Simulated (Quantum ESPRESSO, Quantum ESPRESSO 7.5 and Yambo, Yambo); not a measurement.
**WO2 (2H monolayer): Bethe-Salpeter spectra with Yambo**

Wanted: excitons and ε₂ of WO2 (2H monolayer), with cost.

Main program and level: Quantum ESPRESSO 7.5 and Yambo 5.3.0; PBE and many-body steps on it, plane waves.

## (1) Starting point

The cell holds 3 atoms: 1 W and 2 O. Its edges and angles: a = 2.834 Å, b = 2.834 Å, c = 15.000 Å, α = 90.0°, β = 90.0°, γ = 120.0°. Vacuum lies along c.

The structure was relaxed with PBE. The runs that relaxed it are not among those shown. Spin-orbit coupling is left out unless a step names it.

## (2) Empty states on the mesh, 9×9×1 mesh, 84 bands

This step: Quantum ESPRESSO 7.5; DFT, PBE, plane waves, norm-conserving pseudopotentials.

The sums over transitions need many empty states on a uniform mesh; this step solves for them.

Input file pw.in:

```
&control
  calculation = 'nscf'
  prefix = 'x'
  outdir = 'o'
  pseudo_dir = 'pseudo'
/
&system
  ibrav = 0
  nat = 3
  ntyp = 2
  ecutwfc = 72.0
  nbnd = 84
  force_symmorphic = .true.
/
&electrons
  conv_thr = 1e-9
  electron_maxstep = 80
  diago_full_acc = .true.
  diago_thr_init = 5e-6
/
ATOMIC_SPECIES
  W 183.84 W.upf
  O 15.999 O.upf
CELL_PARAMETERS angstrom
  2.8338683982 -0.0000000000 0.0000000000
  -1.4169341991 2.4542020238 0.0000000000
  0.0000000000 0.0000000000 15.0000000000
ATOMIC_POSITIONS crystal
  W 0.3333333333 0.6666666667 0.5000000000
  O 0.6666666667 0.3333333333 0.5822991470
  O 0.6666666667 0.3333333333 0.4177008530
K_POINTS automatic
  9 9 1 0 0 0
```

Run with:

```sh
$ OMP_NUM_THREADS=1 mpirun -n 4 pw.x -nk 4 -in pw.in > pw.out
```

The program printed:

```text
Program PWSCF v.7.5 starts

     This program is part of the open-source Quantum ESPRESSO suite
     for quantum simulation of materials; please cite
         "P. Giannozzi et al., J. Phys.:Condens. Matter 21 395502 (2009);
         "P. Giannozzi et al., J. Phys.:Condens. Matter 29 465901 (2017);
         "P. Giannozzi et al., J. Chem. Phys. 152 154105 (2020);
     in publications or presentations arising from this work. More details at

     Atomic positions and unit cell read from directory:
     o/x.save/

     Message from routine setup:
[...]
k = 0.0000 0.2566 0.0000 (  7249 PWs)   bands (ev):

[...]
37.3888  37.4244  37.9050  37.9846  38.1701  38.1984  38.8814  39.0464
    39.3794  39.5236  40.5176  41.0095  41.0854  41.5956  41.5986  41.6875
    42.0588  42.6283  43.0218  43.3872

          k = 0.0000 0.3849 0.0000 (  7248 PWs)   bands (ev):

     [... further k-points ...]

     highest occupied, lowest unoccupied level (ev):     0.0510    1.4166

     XML data file, pseudopotentials, collected wavefunctions

=------------------------------------------------------------------------------=
   JOB DONE.
=------------------------------------------------------------------------------=
```

The job ended after 15 s (4 MPI ranks of Arm Neoverse V2, shared host; peak memory 0.46 GiB; 60 s of CPU time).

Numbers from this step:

| Quantity | Value |
| --- | --- |
| gap | 1.366 eV |
| k of the valence top | 0, 0, 0 |
| k of the conduction bottom | 0.3333, 0.3333, 0 |
| least direct gap | 1.896 eV |
| k points computed | 12 |
| lowest point of the top converged band, above the valence top | 41.47 eV |

On this mesh the gap is 1.366 eV.

The density comes from a self-consistent run that is not shown.

## (3) Conversion and set-up

This step: Yambo 5.3.0; conversion and set-up on PBE, plane waves, norm-conserving pseudopotentials.

The states are converted to the many-body program's format and the q mesh is built.

Run with:

```sh
$ (cd o/x.save; p2y > p2y.log; mv SAVE ../..); yambo > setup.log
```

The program printed:

```text
 Yambo, version 5.3.0

 [02] CORE Variables Setup
 =========================

  [02.01] Unit cells
  ==================

  Cell kind             :  HCP
  Atoms in the cell     :  W  O
  number of W  atoms    :  1
  number of O  atoms    :  2

  List of atomic masses
  Mass of W     :  183.8400
  Mass of O     :  15.99900

  List of atomic coordinates    : [cc]
  W1       : -0.26776E-09   3.0918       14.173      order 1
  O1       :   2.67762   1.54592  16.50579  order 2
  O2       :   2.67762   1.54592  11.84010  order 3

[...]
K/Q-points units:
 rlu = crystal or reduced units; cc = cartesian coordinates; iku = interal k-units

 Q [ 1]         [rlu]:  0.000000  0.000000  0.000000
 Q [ 2]         [rlu]: -0.28403E-17  0.11111       0.0000
 Q [ 3]         [rlu]: -0.56806E-17  0.22222       0.0000
[...]
Q [ 8]         [rlu]:  0.111111  0.333333  0.000000
 Q [ 9]         [rlu]:  0.111111  0.444444  0.000000
 Q [10]         [rlu]:  0.222222  0.222222  0.000000
 Q [11]         [rlu]:  0.222222  0.333333  0.000000
 Q [12]         [rlu]:  0.333333  0.333333  0.000000

  [03.01] X indexes
  =================

   [03.01.01] Sigma indexes
   ========================

 [06] Game Over & Game summary
```

## (4) Screening and self-energy, 9×9×1 mesh, 84 bands, screening to 142.9 eV

G0W0 replaces the xc potential by the self-energy, built once from these orbitals. Only a window of levels is corrected, while the sums run over the empty bands that the input names.

This step: G0W0 on PBE, plane waves, norm-conserving pseudopotentials.

Input file gw1.in:

```
HF_and_locXC
gw0
dyson
ppa
em1d
rim_cut
rim_w
RandQpts= 3000000
RandGvec= 100 RL
CUTGeo= "slab z"
RandGvecW= 9 RL
EXXRLvcs= 72 Ry
VXCRLvcs= 288 Ry
Chimod= "HARTREE"
% BndsRnXp
 1 | 84 |
%
NGsBlkXp= 10.5 Ry
% LongDrXp
 1 | 1 | 0 |
%
% GbndRnge
 1 | 84 |
%
DysSolver= "n"
ExtendOut
PPAPntXp= 27.21138 eV
% QPkrange
 1 | 12 | 12 | 18 |
%
```

Run with:

```sh
$ OMP_NUM_THREADS=1 mpirun -n 4 yambo -F gw1.in -J gw1 -C gw1 > gw1.log
```

The program printed:

```text
 Yambo, version 5.3.0

 [02] CORE Variables Setup
 =========================

  [... cell, symmetries and grids as in the set-up ...]

  [02.05] Energies & Occupations
  ==============================

  [X] === General ===
  [X] Electronic Temperature                        :  0.000000  0.000000 [eV K]
  [X] Bosonic    Temperature                        :  0.000000  0.000000 [eV K]
  [X] Finite Temperature mode                       : no
  [X] El. density                                   :  0.24923E+24 [cm-3]
[...]
Sc bands terminator                              : no
  Sx RL components                                 :   7295

  QP @ state[ 1 ] K range                          :   1  12
  QP @ state[ 1 ] b range                          :  12  18
  GF energies kind                                 : Perdew, Burke & Ernzerhof(X)+Perdew, Burke & Ernzerhof(C)
  GF WF`s kind                                     : Perdew, Burke & Ernzerhof(X)+Perdew, Burke & Ernzerhof(C)
  Xs energies kind                                 : Perdew, Burke & Ernzerhof(X)+Perdew, Burke & Ernzerhof(C)
  Xs WF`s kind                                     : Perdew, Burke & Ernzerhof(X)+Perdew, Burke & Ernzerhof(C)

 [14] Game Over & Game summary
```

Numbers from this step:

```yaml
g0w0_gap_on_the_mesh: 2.699 eV
starting_gap_on_the_mesh: 1.366 eV
k_of_the_valence_top: 0, 0, 0
k_of_the_conduction_bottom: 0.3333, 0.3333, 0
least_direct_g0w0_gap_on_the_computed_points: 3.362 eV
```

The gap on the mesh goes from 1.37 eV to 2.70 eV, a correction of +1.33 eV.

The gap opens by 1.334 eV; the next steps shift the empty bands rigidly by 1.466 eV, the correction at the start's least direct gap.

## (5) Excitons

Light makes an electron and a hole together. The Bethe-Salpeter equation adds their screened attraction and their exchange, in a window of bands around the gap.

This step: Bethe-Salpeter equation on PBE with a scissors shift, plane waves, norm-conserving pseudopotentials.

Input file bse2.in:

```
optics
bss
bse
em1s
dipoles
rim_cut
rim_w
RandQpts= 3000000
RandGvec= 100 RL
CUTGeo= "slab z"
RandGvecW= 9 RL
Chimod= "HARTREE"
BSKmod= "SEX"
BSEmod= "resonant"
BSSmod= "d"
BSENGexx= 30 Ry
BSENGBlk= 6 Ry
% BSEQptR
 1 | 1 |
%
% BSEBands
 12 | 18 |
%
% BEnRange
 0 | 8 | eV
%
% BDmRange
 0.1 | 0.1 | eV
%
BEnSteps= 161
% BLongDir
 1 | 0 | 0 |
%
% BndsRnXs
 1 | 46 |
%
NGsBlkXs= 6 Ry
% LongDrXs
 1 | 1 | 0 |
%
% KfnQP_E
 1.466 | 1.0 | 1.0 |
%
WRbsWF
```

Run with:

```sh
$ OMP_NUM_THREADS=1 mpirun -n 4 yambo -F bse2.in -J bse2 -C bse2 > bse2.log
```

The program printed:

```text
 Yambo, version 5.3.0

 [02] CORE Variables Setup
 =========================

  [... cell, symmetries and grids as in the set-up ...]

  [02.05] Energies & Occupations
  ==============================

  [X] === General ===
  [X] Electronic Temperature                        :  0.000000  0.000000 [eV K]
  [X] Bosonic    Temperature                        :  0.000000  0.000000 [eV K]
  [X] Finite Temperature mode                       : no
  [X] El. density                                   :  0.24923E+24 [cm-3]
  [X] Fermi Level                                   :  0.051032 [eV]

  [X] === Gaps and Widths ===
  [X] Conduction Band Min                           :  1.365551 [eV]
  [X] Valence Band Max                              :  0.000000 [eV]
  [X] Filled Bands                                  :  13
  [X] Empty Bands                                   :   14   84
  [X] Direct Gap                                    :  1.895810 [eV]
  [X] Direct Gap localized at k                     :  1
  [X] Indirect Gap                                  :  1.365551 [eV]
  [X] Indirect Gap between kpts                     :   1  12
  [X] Last valence band width                       :  2.213142 [eV]
  [X] 1st conduction band width                     :  1.799583 [eV]

 [03] Transferred momenta grid and indexing
 ==========================================

 [BZ sampling] Q-grid is User defined and/or read from the database

 IBZ Q-points                                      :  12
 BZ  Q-points                                      :   81

 K/Q-points units:
 rlu = crystal or reduced units; cc = cartesian coordinates; iku = interal k-units

 Q [ 1]         [rlu]:  0.000000  0.000000  0.000000
 Q [ 2]         [rlu]: -0.28403E-17  0.11111       0.0000
 Q [ 3]         [rlu]: -0.56806E-17  0.22222       0.0000
 Q [ 4]         [rlu]: -0.85209E-17  0.33333       0.0000
 Q [ 5]         [rlu]: -0.11361E-16  0.44444       0.0000
 Q [ 6]         [rlu]:  0.111111  0.111111  0.000000
 Q [ 7]         [rlu]:  0.111111  0.222222  0.000000
 Q [ 8]         [rlu]:  0.111111  0.333333  0.000000
 Q [ 9]         [rlu]:  0.111111  0.444444  0.000000
 Q [10]         [rlu]:  0.222222  0.222222  0.000000
 Q [11]         [rlu]:  0.222222  0.333333  0.000000
 Q [12]         [rlu]:  0.333333  0.333333  0.000000

  [03.01] X + BSE indexes
  =======================

   [03.01.01] Sigma indexes
   ========================

 [04] Coloumb potential Random Integration (RIM)
 ===============================================

 Performing RIM of v_slab

  [04.01] RIM initialization
  ==========================

  * Diagonal components only detected *

  8 x (sBL volume)        :  0.034799 [a.u.]
  sBZ random points       :  3000000
  Points outside the sBZ  :  24000829
  RL volume               :  0.352340 [a.u.]
  Integrated volume       :  0.352328 [a.u.]

  [04.02] RIM integrals
  =====================

  Gamma point sphere radius             :  0.035345 [a.u.]
  Points outside the sphere             :  2398884
  [Int_sBZ(q=0) 1/q^2]*(Vol_sBZ)^(-1/3) =:  7.418172
                                 should be <:  7.795600

  Summary of Coulomb integrals for non-metallic bands |Q|[au] RIM/Bare

  Q [1] 0.100000E-4 0.951585 * Q [2] 0.150532 0.967599
  Q [6] 0.260729 1.014931 * Q [3] 0.301064 1.017546
  Q [7] 0.398270 1.015770 * Q [4] 0.451595 1.013631
  Q [10] 0.521457 1.010901 * Q [8] 0.542750 1.010222
  Q [5] 0.602127 1.008515 * Q [11] 0.656153 1.007207
  Q [9] 0.689823 1.006561 * Q [12] 0.782186 1.005092
  Non-periodic chartesian directions : none
  Optical renormalization            :  28.34589 [au]
  Polarizability dimension           : length

 [05] Coloumb potential CutOffslab
 =================================

 Cut directionsZ
 Slab Cutoff:Z
 Symmetry test passed : yes

 [06] External/Internal QP corrections
 =====================================

 [QP_apply] Action to be applied: USER defined scissor

  [06.01]  QP corrections report
  ==============================

  [K+QP] === General ===
[...]
[WR./bse2//ndb.em1s]------------------------------------------------------------
  Brillouin Zone Q/K grids (IBZ/BZ)                :   12   81   12   81
  RL vectors                                       :   9221 [WF]
  Coulomb cutoff potential                         : slab z
  Electronic Temperature                           :  0.000000 [K]
  Bosonic    Temperature                           :  0.000000 [K]
  Static diel. fun.  energies                      : Perdew, Burke & Ernzerhof(X)+Perdew, Burke & Ernzerhof(C)
  wavefunctions                                    : Perdew, Burke & Ernzerhof(X)+Perdew, Burke & Ernzerhof(C)
  Global Gauge                                     : length
  X matrix size                                    :  191
  X band range                                     :    1   46
  X e/h energy range                               : -1.000000 -1.000000 [eV]
  X Time ordering                                  : T
  X Hxc Kernel                                     : HARTREE
  X Drude frequency                                :  0.000000  0.000000
  X poles                                          :  100.0000 [o/o]
  RL vectors in the sum                            :   9221
  [r,Vnl] included                                 : yes
  Field direction                                  :  0.707107E-5  0.707107E-5   0.00000
  BZ energy Double Grid                            : no
  BZ energy DbGd points                            : 0
  BZ Q point size factor                           : -1.000000
  X Optical Averaged directions                    : none

 [09] Bethe Salpeter Equation driver
 ===================================

 [WARNING] Coulomb cutoff at q=0. Default/Suggested Lkind= bar

  [09.01] Bethe Salpeter Equation @q1
  ===================================

   [09.01.01] Transition pre-analysis @q1
   ======================================

   [09.01.02] Transition Groups build-up @q1
   =========================================

   [BSK] Transition groups (total):  24
   [BSK] Size (resonant):   810
   [BSK]         (total):   810
   [BSK] N. of matrices :  1

   [09.01.03] Loading Dipoles @q1
   ==============================

   [09.01.04] Independent Particles properties @q1
   ===============================================

   Optical renormalization       :  28.34589 [a.u.]
   Polarizability dimension      : length

   ==========================================================

   [BSE] Exchange components :  1981
   [BSE] Correlation components :   191   653

    [09.01.05.01] RIM-W interpolation
    =================================

    [WARNING] RIM-W works only for 2D semiconductors with slab cutoff
    Found compatible q grid: 2D
    q_min[ 1 ]:  0.11111      0.10465E-11   0.0000     [rlu]
     0.111111  0.055556  0.000000 [iku]
    q_min[ 2 ]:  0.28403E-17  0.11111       0.0000     [rlu]
     0.28403E-17  0.11111       0.0000     [iku]
    G-vectors :   9
    G-vectors loaded:   63
    Number of interpolated frequencies:  1

    Evaluating coefficients q = 0

    [09.01.05.02] RIM-W integrals
    =============================

    8 x (sBL volume)        :  0.034799 [a.u.]
    sBZ random points       :  3000000
    Points outside the sBZ  :  24000829
    RL volume               :  0.352340 [a.u.]
    Integrated volume       :  0.352328 [a.u.]

    [09.01.05.03] RIM integrals
    ===========================

    Comparison between head Wc = W - v averages: < Wc > [au] RIM-W/RIM

     < -Wc [Q = 1] > 0.266316E-1 0.294239E-4 * < -Wc [Q = 2] > 0.004825 0.004676
     < -Wc [Q = 3] > 0.927825E-3 0.910379E-3 * < -Wc [Q = 4] > 0.320024E-3 0.316626E-3
     < -Wc [Q = 5] > 0.144846E-3 0.143879E-3 * < -Wc [Q = 6] > 0.001336 0.001305
     < -Wc [Q = 7] > 0.448249E-3 0.442789E-3 * < -Wc [Q = 8] > 0.194016E-3 0.192631E-3
     < -Wc [Q = 9] > 0.982162E-4 0.977504E-4 * < -Wc [Q = 10] > 0.217135E-3 0.215571E-3
     < -Wc [Q = 11] > 0.113919E-3 0.113388E-3 * < -Wc [Q = 12] > 0.677167E-4 0.674828E-4

    Comparison between head Wc = W - v averages: < Wc > [au] RIM-W/RIM

     < -Wc [G = 1,G`=0] > 0.266316E-1 0.294239E-4 * < -Wc [G = 2,G`=0] >-0.001684 0.000000
     < -Wc [G = 3,G`=0] >-0.001684 0.000000 * < -Wc [G = 4,G`=0] > 0.797787E-4  0.00000
     < -Wc [G = 5,G`=0] > 0.797787E-4  0.00000 * < -Wc [G = 6,G`=0] > 0.199265E-4  0.00000
     < -Wc [G = 7,G`=0] > 0.199265E-4  0.00000 * < -Wc [G = 8,G`=0] >-0.141184E-4  0.00000
     < -Wc [G = 9,G`=0] >-0.141184E-4  0.00000

    [09.01.05.04] Screened interaction header I/O
    =============================================

    [09.01.05.05] Main kernel loop
    ==============================

    [09.01.05.06] Wave-Function Phases
    ==================================

    [BSE] WF phases found       :  85.91270 [o/o]

   [09.01.06] BSE solver(s) @q1
   ============================

   [09.01.07] Diago Solver @q1
   ===========================

 [12] Game Over & Game summary
```

This step gave:

```
transitions in the window                                      : 810
direct gap of the transition levels                            : 3.362 eV
lowest state                                                   : 2.358 eV
first strong exciton (over a fiftieth of the strongest listed) : 2.358 eV
binding of the lowest state below the direct gap               : 1.003 eV
```

The lowest state lies at 2.358 eV, 1.003 eV under the direct gap.

Lines within 3 meV are set at the lowest of them, and the highest group, which the list may cut short, is left out. Exciton lines, with heights relative to the strongest:

```
position (eV)  lines merged  strength, relative
        2.358             2                  91
        2.813             1                 5.6
        2.817             2                  89
        2.877             2                 7.3
        2.930             1                 0.0
        2.984             1                 0.1
        3.043             2                 8.2
        3.093             2                 2.0
        3.108             1                 0.0
        3.332             1                 0.0
        3.351             2                 0.0
        3.446             2                 100
        3.595             1                 0.0
        3.623             1                 0.0
        3.628             1                 0.0
```

The Im polarisability of the sheet has structure finer than the step of the table below, so its rows give means over 0.25 eV, whole bins alone (the curve runs from 0 to 8 eV). Peaks (eV: height): BSE 2.350: 9.69, 2.800: 10.7, 3.450: 11.9, 4.200: 24.0, 4.800: 14.9, 5.150: 10.4, 6.150: 7.20; no electron-hole interaction 3.350: 4.82, 3.850: 10.8, 4.450: 7.74, 5.300: 18.1, 5.850: 11.6, 6.150: 17.2, 7.050: 6.30.

Sheet polarisability (bohr); field along x; broadening 0.1 eV; transition window only. Limits: finite bands, cutoff and mesh; no spin-orbit coupling; exciton not shown settled in the k mesh. The Im polarisability of the sheet by photon energy; means over each step:

```csv
photon energy (eV),BSE,no electron-hole interaction
0.25,0.0889,0.0458
0.50,0.106,0.0514
0.75,0.128,0.0580
1.00,0.161,0.0662
1.25,0.211,0.0765
1.50,0.298,0.0897
1.75,0.481,0.107
2.00,1.08,0.132
2.25,5.29,0.168
2.50,5.25,0.226
2.75,7.48,0.339
3.00,5.05,0.662
3.25,4.45,2.70
3.50,9.41,3.07
3.75,7.50,6.44
4.00,8.78,7.87
4.25,17.7,4.23
4.50,7.45,6.54
4.75,12.7,5.74
5.00,8.93,7.14
5.25,8.07,13.9
5.50,4.81,7.77
5.75,2.58,10.1
6.00,4.90,10.5
6.25,5.22,13.1
6.50,2.19,6.56
6.75,1.92,3.14
7.00,1.28,4.81
7.25,1.71,4.02
7.50,1.89,4.32
7.75,1.16,3.27
```

[end of part 1 of 4]

[Paths, hosts, dates, memory and timing lines, banners, echoed tables and standing remarks are left out of the program output.]

[Logs are printed without paths, hosts, clocks, repeated set-up lines and the standing remarks that a program may print on its own settings, such as how far it seeks lower states.]

[Runs of the session that timed out or met a known fault of the program may be left out.]

[Hosts, paths, dates, database ids (printed as entryN), source tags and the programs' standing remarks are cut or masked in the printed files.]
